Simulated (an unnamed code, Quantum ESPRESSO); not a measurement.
# Mode couplings of TiHg (P4/mmm) in a second program

Wanted: phonons, linewidths and couplings of TiHg (P4/mmm) from a second program. The first relaxation steps of the session are not shown, so no cell shown is the starting entry, unless a step says so.

Main program and level: the unnamed code and Quantum ESPRESSO 7.5; DFT PBEsol, scalar-relativistic, plane waves, PAW, in the first sound run; inputs show where later runs differ.

**1. The cell after earlier relaxation steps**

Symmetry: P4/mmm, No. 123, tetragonal system. Conventional cell: a = 2.965 Å, b = 2.965 Å, c = 4.065 Å, α = 90.00°, β = 90.00°, γ = 90.00°. Nearest to Ti lie 8 Hg at 2.92 Å and 4 Ti at 2.97 Å. Nearest to Hg lie 8 Ti at 2.92 Å and 4 Hg at 2.97 Å. Farther neighbours are not listed.

**2. Relaxing tightly for phonons**

Residual forces and stress shift phonon frequencies, so the cell is relaxed again, with tight thresholds and the mesh and smearing of this input. Earlier relaxation steps are not shown.

The input, input.yaml:

```yaml
crystal:
  lattice:
    - [2.9654043032, 0.0, 0.0]
    - [0.0, 2.9654043032, 0.0]
    - [0.0, 0.0, 4.0645320294]
  atoms:
    - { symbol: Ti, position: [0.5, 0.5, 0.5], spin: 0.4 }
    - { symbol: Hg, position: [0.0, 0.0, 0.0] }
kpoints:
  mp_grid: { grid: [10, 10, 8] }
hamiltonian:
  xc: pbesol
scf:
  occupations: { method: gaussian, width: 0.15 }
output:
  forces: true
  stress: true
  eigenvalues: true
  populations: true
magnetization:
  spin_polarized: true
relax:
  adjacent_minimum: "off"
  f_tol: 0.001
  max_steps: 60
  cell: { stress_tol: 0.01 }
```

Run with:

```
$ dft run input.yaml --threads 4 --pin off --max-ram 8192MiB --backend cpu --events-out ev --progress --plain --runs-dir out
```

Numbers of over 12 decimals in the logs are rounded to 6 here.

Log:

```text
[the first part of the log is left out]
  E_ewald      = -4200.662132
  E_core_change = 0.468036  (= ΣΔE_core)
  E_smearing   = -0.027416  (= −TS)
  E_closure    = 0.000000  (closes the sum)
  Σ components = -16142.203717   (vs F -16142.203717, Δ=0.00e0)
--- Forces (eV/Å), atoms counted from 1 ---
  atom   1  Ti     0.00000000    -0.00000000     0.00000000
  atom   2  Hg    -0.00000000     0.00000000     0.00000000
  max |Σ_I F_I| component: 3.16e-30 eV/Å
--- Stress (GPa, compression-positive) ---
       -0.002182       0.000000       0.000000
        0.000000      -0.002182       0.000000
        0.000000       0.000000      -0.004554
  P = ⅓ Tr σ = -0.0030 GPa (-0.030 kbar)
--- Band table (eV; the first three rows and the last of 210) ---
  k-point 0 ↑: bands = ["-98.6188", "-46.9739", "-46.9545", "-46.9545", "-39.9786", "-16.4577", "-16.1303", "-16.1303", "7.2810", "8.1881", "8.7266", "9.9017", "9.9017", "10.4233", "16.1697", "16.4154", "17.8601", "18.8889", "18.8889", "19.4718", "24.2504"]
  k-point 1 ↑: bands = ["-98.6188", "-46.9740", "-46.9545", "-46.9545", "-39.9783", "-16.4605", "-16.1304", "-16.1304", "7.3893", "8.1987", "8.8277", "9.9096", "9.9096", "10.4257", "15.8171", "16.1269", "17.7020", "18.7624", "18.7624", "19.4620", "25.2137"]
  k-point 2 ↑: bands = ["-98.6188", "-46.9744", "-46.9545", "-46.9545", "-39.9778", "-16.4674", "-16.1307", "-16.1307", "7.6450", "8.2244", "9.1682", "9.9289", "9.9289", "10.4315", "14.3981", "16.0247", "17.5459", "18.4842", "18.4842", "19.4384", "27.0809"]
  k-point 104 ↓: bands = ["-98.6069", "-46.9959", "-46.9959", "-46.9567", "-39.6232", "-16.1613", "-16.0803", "-16.0803", "8.3885", "9.0044", "9.0044", "10.1919", "11.1964", "14.8374", "15.2699", "15.2699", "18.4517", "18.7116", "20.5816", "22.7643", "22.7643"]
--- Relaxed structure (3 steps of the walk, 3 accepted, 1 SCFs on fresh bases) ---
  F+E_penalty+E_count = -16142.20371666 eV   max|allowed force component| = 2.367e-30 eV/Å   (the final SCF, on the basis selected at the relaxed cell)
  cell:  # Å, volume = 35.7392 Å³
    - [2.964821, 0.0, 0.0]
    - [0.0, 2.964821, 0.0]
    - [0.0, 0.0, 4.065819]
  atoms:
    - { symbol: Ti, position: [0.5, 0.5, 0.5] }
    - { symbol: Hg, position: [0, 0, 0.0] }
--- Löwdin populations: 2 sites ---
  site symbol       q [e]    m [muB]
     0     Ti     12.1488     0.4164
     1     Hg     19.1698     0.0009
  spilling = 0.021294 (of n_electrons = 32.000000)
```

Wall time 9.1 s (4 threads of Arm Neoverse V2, shared host); peak memory 0.45 GiB; 34 s of CPU time.

Little changed from the start: no atom moved by 0.005 Å and no cell edge by 0.1 %.

Numbers from this step:

```
magnetization          : 0.4359 μB
absolute magnetization : 0.4381 μB
site moments           : 0.3373, 0.01450 μB
pressure               : -0.002972 GPa
volume per atom        : 17.87 Å³
metallic on mesh       : yes
gap on the k-mesh      : 0 eV
```

The largest force is now zero by symmetry and the largest stress component 0.0046 GPa.

**3. Second program, ground state**

ph.x needs a tightly converged ground state on the same k mesh; the cell is that of the step before.

This step: DFT PBEsol, scalar-relativistic, plane waves, GBRV ultrasoft pseudopotentials (Quantum ESPRESSO 7.5).

The input, pw.in:

```
 &control
    calculation='scf',
    prefix='x',
    outdir='./tmp',
    pseudo_dir='./pseudo',
    tprnfor=.true.,
    tstress=.true.,
 /
 &system
    ibrav=6,
    celldm(1)=5.60269896,
    celldm(3)=1.37135421,
    nat=2,
    ntyp=2,
    ecutwfc=45.0,
    ecutrho=360.0,
    occupations='smearing',
    smearing='fd',
    degauss=0.00734986,
    nbnd=22,
    nspin=2,
    starting_magnetization(1)=0.031,
 /
 &electrons
    conv_thr=1.0d-11,
    mixing_beta=0.5,
 /
ATOMIC_SPECIES
 Ti     47.8670  Ti.upf
 Hg    200.5920  Hg.upf
ATOMIC_POSITIONS crystal
 Ti     0.500000000   0.500000000   0.500000000
 Hg     0.000000000   0.000000000   0.000000000
K_POINTS automatic
 8 8 6 0 0 0
```

Run with:

```
$ OMP_NUM_THREADS=1 mpirun -n 4 pw.x -nk 4 -in pw.in > pw.x.log
```

Log:

```text
Program PWSCF v.7.5

     This program is part of the open-source Quantum ESPRESSO suite
     for quantum simulation of materials; please cite
         "P. Giannozzi et al., J. Phys.:Condens. Matter 21 395502 (2009);
         "P. Giannozzi et al., J. Phys.:Condens. Matter 29 465901 (2017);
         "P. Giannozzi et al., J. Chem. Phys. 152 154105 (2020);
     in publications or presentations arising from this work. More details at

     G-vector sticks info
     --------------------
     sticks:   dense  smooth     PW     G-vecs:    dense   smooth      PW
     Sum         885     437    145                27827     9813    1819

     Using Slab Decomposition

     bravais-lattice index     =            6
     lattice parameter (alat)  =       5.6027  a.u.
     unit-cell volume          =     241.1801 (a.u.)^3
     number of atoms/cell      =            2
     number of atomic types    =            2
     number of electrons       =        24.00
     number of Kohn-Sham states=           22
     kinetic-energy cutoff     =      45.0000  Ry
     charge density cutoff     =     360.0000  Ry
     scf convergence threshold =      1.0E-11
     mixing beta               =       0.5000
     number of iterations used =            8  plain     mixing
     Exchange-correlation= SLA  PW   PSX  PSC
                           (   1   4  10   8   0   0   0)

     celldm(1)=   5.602699  celldm(2)=   0.000000  celldm(3)=   1.371354
     celldm(4)=   0.000000  celldm(5)=   0.000000  celldm(6)=   0.000000

     crystal axes: (cart. coord. in units of alat)
               a(1) = (   1.000000   0.000000   0.000000 )
               a(2) = (   0.000000   1.000000   0.000000 )
               a(3) = (   0.000000   0.000000   1.371354 )

     reciprocal axes: (cart. coord. in units 2 pi/alat)
               b(1) = (  1.000000  0.000000  0.000000 )
               b(2) = (  0.000000  1.000000  0.000000 )
               b(3) = (  0.000000  0.000000  0.729206 )

     PseudoPot. # 1 for Ti read from file:
     ./pseudo/Ti.upf
     Pseudo is Ultrasoft + core correction, Zval = 12.0
     Using radial grid of  851 points,  6 beta functions with:
                l(1) =   0
                l(2) =   0
                l(3) =   1
                l(4) =   1
                l(5) =   2
                l(6) =   2
     Q(r) pseudized with  6 coefficients,  rinner =    1.000   1.000   1.000
                                                       1.000   1.000

     PseudoPot. # 2 for Hg read from file:
     ./pseudo/Hg.upf
     Pseudo is Ultrasoft + core correction, Zval = 12.0
     Using radial grid of  985 points,  6 beta functions with:
                l(1) =   0
                l(2) =   0
                l(3) =   1
                l(4) =   1
                l(5) =   2
                l(6) =   2
     Q(r) pseudized with  8 coefficients,  rinner =    2.000   2.000   2.000
                                                       2.000   2.000

     atomic species   valence    mass     pseudopotential
     Ti               12.00    47.86700     Ti( 1.00)
     Hg               12.00   200.59200     Hg( 1.00)

     Starting magnetic structure
     atomic species   magnetization
     Ti              0.031
     Hg              0.000

     16 Sym. Ops., with inversion, found

   Cartesian axes

     site n.     atom                  positions (alat units)
         1        Ti     tau(   1) = (   0.5000000   0.5000000   0.6856771  )
         2        Hg     tau(   2) = (   0.0000000   0.0000000   0.0000000  )

     number of k points=    60  Fermi-Dirac smearing, width (Ry)=  0.0073
                       cart. coord. in units 2pi/alat
        k(    1) = (   0.0000000   0.0000000   0.0000000), wk =   0.0026042
        k(    2) = (   0.0000000   0.0000000   0.1215344), wk =   0.0052083
        k(    3) = (   0.0000000   0.0000000   0.2430687), wk =   0.0052083
        k(    4) = (   0.0000000   0.0000000  -0.3646031), wk =   0.0026042
        k(    5) = (   0.0000000   0.1250000   0.0000000), wk =   0.0104167
        k(    6) = (   0.0000000   0.1250000   0.1215344), wk =   0.0208333
        k(    7) = (   0.0000000   0.1250000   0.2430687), wk =   0.0208333
        k(    8) = (   0.0000000   0.1250000  -0.3646031), wk =   0.0104167
        k(    9) = (   0.0000000   0.2500000   0.0000000), wk =   0.0104167
        k(   10) = (   0.0000000   0.2500000   0.1215344), wk =   0.0208333
        k(   11) = (   0.0000000   0.2500000   0.2430687), wk =   0.0208333
        k(   12) = (   0.0000000   0.2500000  -0.3646031), wk =   0.0104167
        k(   13) = (   0.0000000   0.3750000   0.0000000), wk =   0.0104167
        k(   14) = (   0.0000000   0.3750000   0.1215344), wk =   0.0208333
        k(   15) = (   0.0000000   0.3750000   0.2430687), wk =   0.0208333
        k(   16) = (   0.0000000   0.3750000  -0.3646031), wk =   0.0104167
[...]
k(   53) = (   0.3750000  -0.5000000   0.0000000), wk =   0.0104167
        k(   54) = (   0.3750000  -0.5000000   0.1215344), wk =   0.0208333
        k(   55) = (   0.3750000  -0.5000000   0.2430687), wk =   0.0208333
        k(   56) = (   0.3750000  -0.5000000  -0.3646031), wk =   0.0104167
        k(   57) = (  -0.5000000  -0.5000000   0.0000000), wk =   0.0026042
        k(   58) = (  -0.5000000  -0.5000000   0.1215344), wk =   0.0052083
        k(   59) = (  -0.5000000  -0.5000000   0.2430687), wk =   0.0052083
        k(   60) = (  -0.5000000  -0.5000000  -0.3646031), wk =   0.0026042

     Dense  grid:    27827 G-vectors     FFT dimensions: (  36,  36,  48)

     Smooth grid:     9813 G-vectors     FFT dimensions: (  24,  24,  36)

     Check: negative core charge=   -0.000006
     Generating pointlists ...
     new r_m :   0.4063 (alat units)  2.2764 (a.u.) for type    1
     new r_m :   0.4063 (alat units)  2.2764 (a.u.) for type    2

     Initial potential from superposition of free atoms

     starting charge      22.9999, renormalised to      24.0000

     negative rho (up, down):  4.297E-04 4.037E-04
     Starting wfcs are   19 randomized atomic wfcs +    3 random wfcs

     Self-consistent Calculation

     iteration #  1     ecut=    45.00 Ry     beta= 0.50
     Davidson diagonalization with overlap
     ethr =  1.00E-02,  avg # of iterations =  5.6

     negative rho (up, down):  2.329E-04 2.691E-04

     total energy              =    -224.52752610 Ry
     estimated scf accuracy    <       3.82204805 Ry

     total magnetization       =     0.29 Bohr mag/cell
[...]
iteration #  6     ecut=    45.00 Ry     beta= 0.50
     Davidson diagonalization with overlap
     ethr =  1.89E-05,  avg # of iterations =  1.7

     negative rho (up, down):  2.691E-04 3.209E-04

     total energy              =    -226.69247695 Ry
     estimated scf accuracy    <       0.00019078 Ry

     total magnetization       =     0.20 Bohr mag/cell
     absolute magnetization    =     0.20 Bohr mag/cell

     iteration #  7     ecut=    45.00 Ry     beta= 0.50
     Davidson diagonalization with overlap
     ethr =  7.95E-07,  avg # of iterations =  3.5

     negative rho (up, down):  2.686E-04 3.206E-04

     total energy              =    -226.69252552 Ry
     estimated scf accuracy    <       0.00000512 Ry

     total magnetization       =     0.20 Bohr mag/cell
     absolute magnetization    =     0.20 Bohr mag/cell

     iteration #  8     ecut=    45.00 Ry     beta= 0.50
     Davidson diagonalization with overlap
     ethr =  2.13E-08,  avg # of iterations =  3.2

     negative rho (up, down):  2.686E-04 3.210E-04

     total energy              =    -226.69252836 Ry
     estimated scf accuracy    <       0.00000996 Ry

     total magnetization       =     0.20 Bohr mag/cell
     absolute magnetization    =     0.21 Bohr mag/cell

     iteration #  9     ecut=    45.00 Ry     beta= 0.50
     Davidson diagonalization with overlap
     ethr =  2.13E-08,  avg # of iterations =  2.0

     negative rho (up, down):  2.680E-04 3.217E-04

     total energy              =    -226.69253213 Ry
     estimated scf accuracy    <       0.00000069 Ry

     total magnetization       =     0.21 Bohr mag/cell
     absolute magnetization    =     0.21 Bohr mag/cell

     iteration # 10     ecut=    45.00 Ry     beta= 0.50
     Davidson diagonalization with overlap
     ethr =  2.86E-09,  avg # of iterations =  2.0

     negative rho (up, down):  2.682E-04 3.214E-04

     total energy              =    -226.69253187 Ry
     estimated scf accuracy    <       0.00000183 Ry

     total magnetization       =     0.22 Bohr mag/cell
     absolute magnetization    =     0.22 Bohr mag/cell

     iteration # 11     ecut=    45.00 Ry     beta= 0.50
     Davidson diagonalization with overlap
     ethr =  2.86E-09,  avg # of iterations =  1.0

     negative rho (up, down):  2.640E-04 3.257E-04

     total energy              =    -226.69252173 Ry
     estimated scf accuracy    <       0.00000110 Ry

     total magnetization       =     0.21 Bohr mag/cell
     absolute magnetization    =     0.22 Bohr mag/cell

     iteration # 12     ecut=    45.00 Ry     beta= 0.50
     Davidson diagonalization with overlap
     ethr =  2.86E-09,  avg # of iterations =  2.5

     negative rho (up, down):  2.535E-04 3.359E-04

     total energy              =    -226.69244382 Ry
     estimated scf accuracy    <       0.00000104 Ry

     total magnetization       =     0.25 Bohr mag/cell
     absolute magnetization    =     0.25 Bohr mag/cell

     iteration # 13     ecut=    45.00 Ry     beta= 0.50
     Davidson diagonalization with overlap
     ethr =  2.86E-09,  avg # of iterations =  3.2

     negative rho (up, down):  2.631E-04 3.264E-04

     total energy              =    -226.69244603 Ry
     estimated scf accuracy    <       0.00000049 Ry

     total magnetization       =     0.32 Bohr mag/cell
     absolute magnetization    =     0.33 Bohr mag/cell

     iteration # 14     ecut=    45.00 Ry     beta= 0.50
     Davidson diagonalization with overlap
     ethr =  2.03E-09,  avg # of iterations =  3.3

     negative rho (up, down):  2.386E-04 3.504E-04

     total energy              =    -226.69190434 Ry
     estimated scf accuracy    <       0.00000152 Ry

     total magnetization       =     0.25 Bohr mag/cell
     absolute magnetization    =     0.26 Bohr mag/cell

     iteration # 15     ecut=    45.00 Ry     beta= 0.50
     Davidson diagonalization with overlap
     ethr =  2.03E-09,  avg # of iterations =  4.2

     negative rho (up, down):  2.491E-04 3.400E-04

     total energy              =    -226.69246147 Ry
     estimated scf accuracy    <       0.00000154 Ry

     total magnetization       =     0.43 Bohr mag/cell
     absolute magnetization    =     0.43 Bohr mag/cell

     iteration # 16     ecut=    45.00 Ry     beta= 0.50
     Davidson diagonalization with overlap
     ethr =  2.03E-09,  avg # of iterations =  3.4

     negative rho (up, down):  2.468E-04 3.423E-04

     total energy              =    -226.69256903 Ry
     estimated scf accuracy    <       0.00000018 Ry

     total magnetization       =     0.36 Bohr mag/cell
     absolute magnetization    =     0.36 Bohr mag/cell

     iteration # 17     ecut=    45.00 Ry     beta= 0.50
     Davidson diagonalization with overlap
     ethr =  7.39E-10,  avg # of iterations =  2.6

     negative rho (up, down):  2.456E-04 3.434E-04

     total energy              =    -226.69257363 Ry
     estimated scf accuracy    <       0.00000003 Ry

     total magnetization       =     0.37 Bohr mag/cell
     absolute magnetization    =     0.38 Bohr mag/cell

     iteration # 18     ecut=    45.00 Ry     beta= 0.50
     Davidson diagonalization with overlap
     ethr =  1.22E-10,  avg # of iterations =  2.9

     negative rho (up, down):  2.454E-04 3.436E-04

     total energy              =    -226.69257499 Ry
     estimated scf accuracy    <          5.2E-10 Ry

     total magnetization       =     0.38 Bohr mag/cell
     absolute magnetization    =     0.38 Bohr mag/cell

     iteration # 19     ecut=    45.00 Ry     beta= 0.50
     Davidson diagonalization with overlap
     ethr =  2.18E-12,  avg # of iterations =  3.4

     negative rho (up, down):  2.454E-04 3.436E-04

     total energy              =    -226.69257504 Ry
     estimated scf accuracy    <          1.1E-10 Ry

     total magnetization       =     0.38 Bohr mag/cell
     absolute magnetization    =     0.39 Bohr mag/cell

     iteration # 20     ecut=    45.00 Ry     beta= 0.50
     Davidson diagonalization with overlap
     ethr =  4.40E-13,  avg # of iterations =  2.5

     negative rho (up, down):  2.454E-04 3.436E-04

     Magnetic moment per site  (integrated on atomic sphere of radius R)
     atom   1 (R=0.406)  charge= 10.5020  magn=  0.3074
     atom   2 (R=0.406)  charge= 10.4110  magn=  0.0052

     End of self-consistent calculation

     Number of k-points >= 100: set verbosity='high' to print the bands.

     the Fermi energy is    14.6442 ev

!    total energy              =    -226.69257505 Ry
     estimated scf accuracy    <          4.7E-12 Ry
     smearing contrib. (-TS)   =      -0.00514229 Ry
     internal energy E=F+TS    =    -226.68743276 Ry

     The total energy is F=E-TS. E is the sum of the following terms:
     one-electron contribution =     -38.82754809 Ry
     hartree contribution      =      37.19503306 Ry
     xc contribution           =     -56.68814047 Ry
     ewald contribution        =    -168.36677726 Ry

     total magnetization       =     0.38 Bohr mag/cell
     absolute magnetization    =     0.39 Bohr mag/cell

     convergence has been achieved in  20 iterations

     negative rho (up, down):  2.454E-04 3.436E-04

     Forces acting on atoms (cartesian axes, Ry/au):

     atom    1 type  1   force =     0.00000000    0.00000000    0.00000000
     atom    2 type  2   force =     0.00000000    0.00000000    0.00000000

     Total force =     0.000000     Total SCF correction =     0.000000

     Computing stress (Cartesian axis) and pressure

     negative rho (up, down):  2.454E-04 3.436E-04
          total   stress  (Ry/bohr**3)                   (kbar)     P=        2.32
   0.00004703   0.00000000   0.00000000            6.92        0.00        0.00
   0.00000000   0.00004703   0.00000000            0.00        6.92        0.00
   0.00000000   0.00000000  -0.00004683            0.00        0.00       -6.89

     Writing all to output data dir ./tmp/x.save/ :
     XML data file, charge density, pseudopotentials, collected wavefunctions

   JOB DONE.
```

Hardware: 4 MPI ranks.

Numbers from this step:

| Quantity | Value |
| --- | --- |
| pressure | 0.2317 GPa |
| magnetization | 0.38 μB |

With these potentials, mesh and smearing the cell is at 0.23 GPa.

(Continued in part 2 of 6.)

[Logs are printed without paths, hosts, clocks, repeated set-up lines and the standing remarks that a program may print on its own settings, such as how far it seeks lower states.]

[Hosts, paths, dates, database ids (printed as entryN), source tags and the programs' standing remarks are cut or masked in the printed files.]
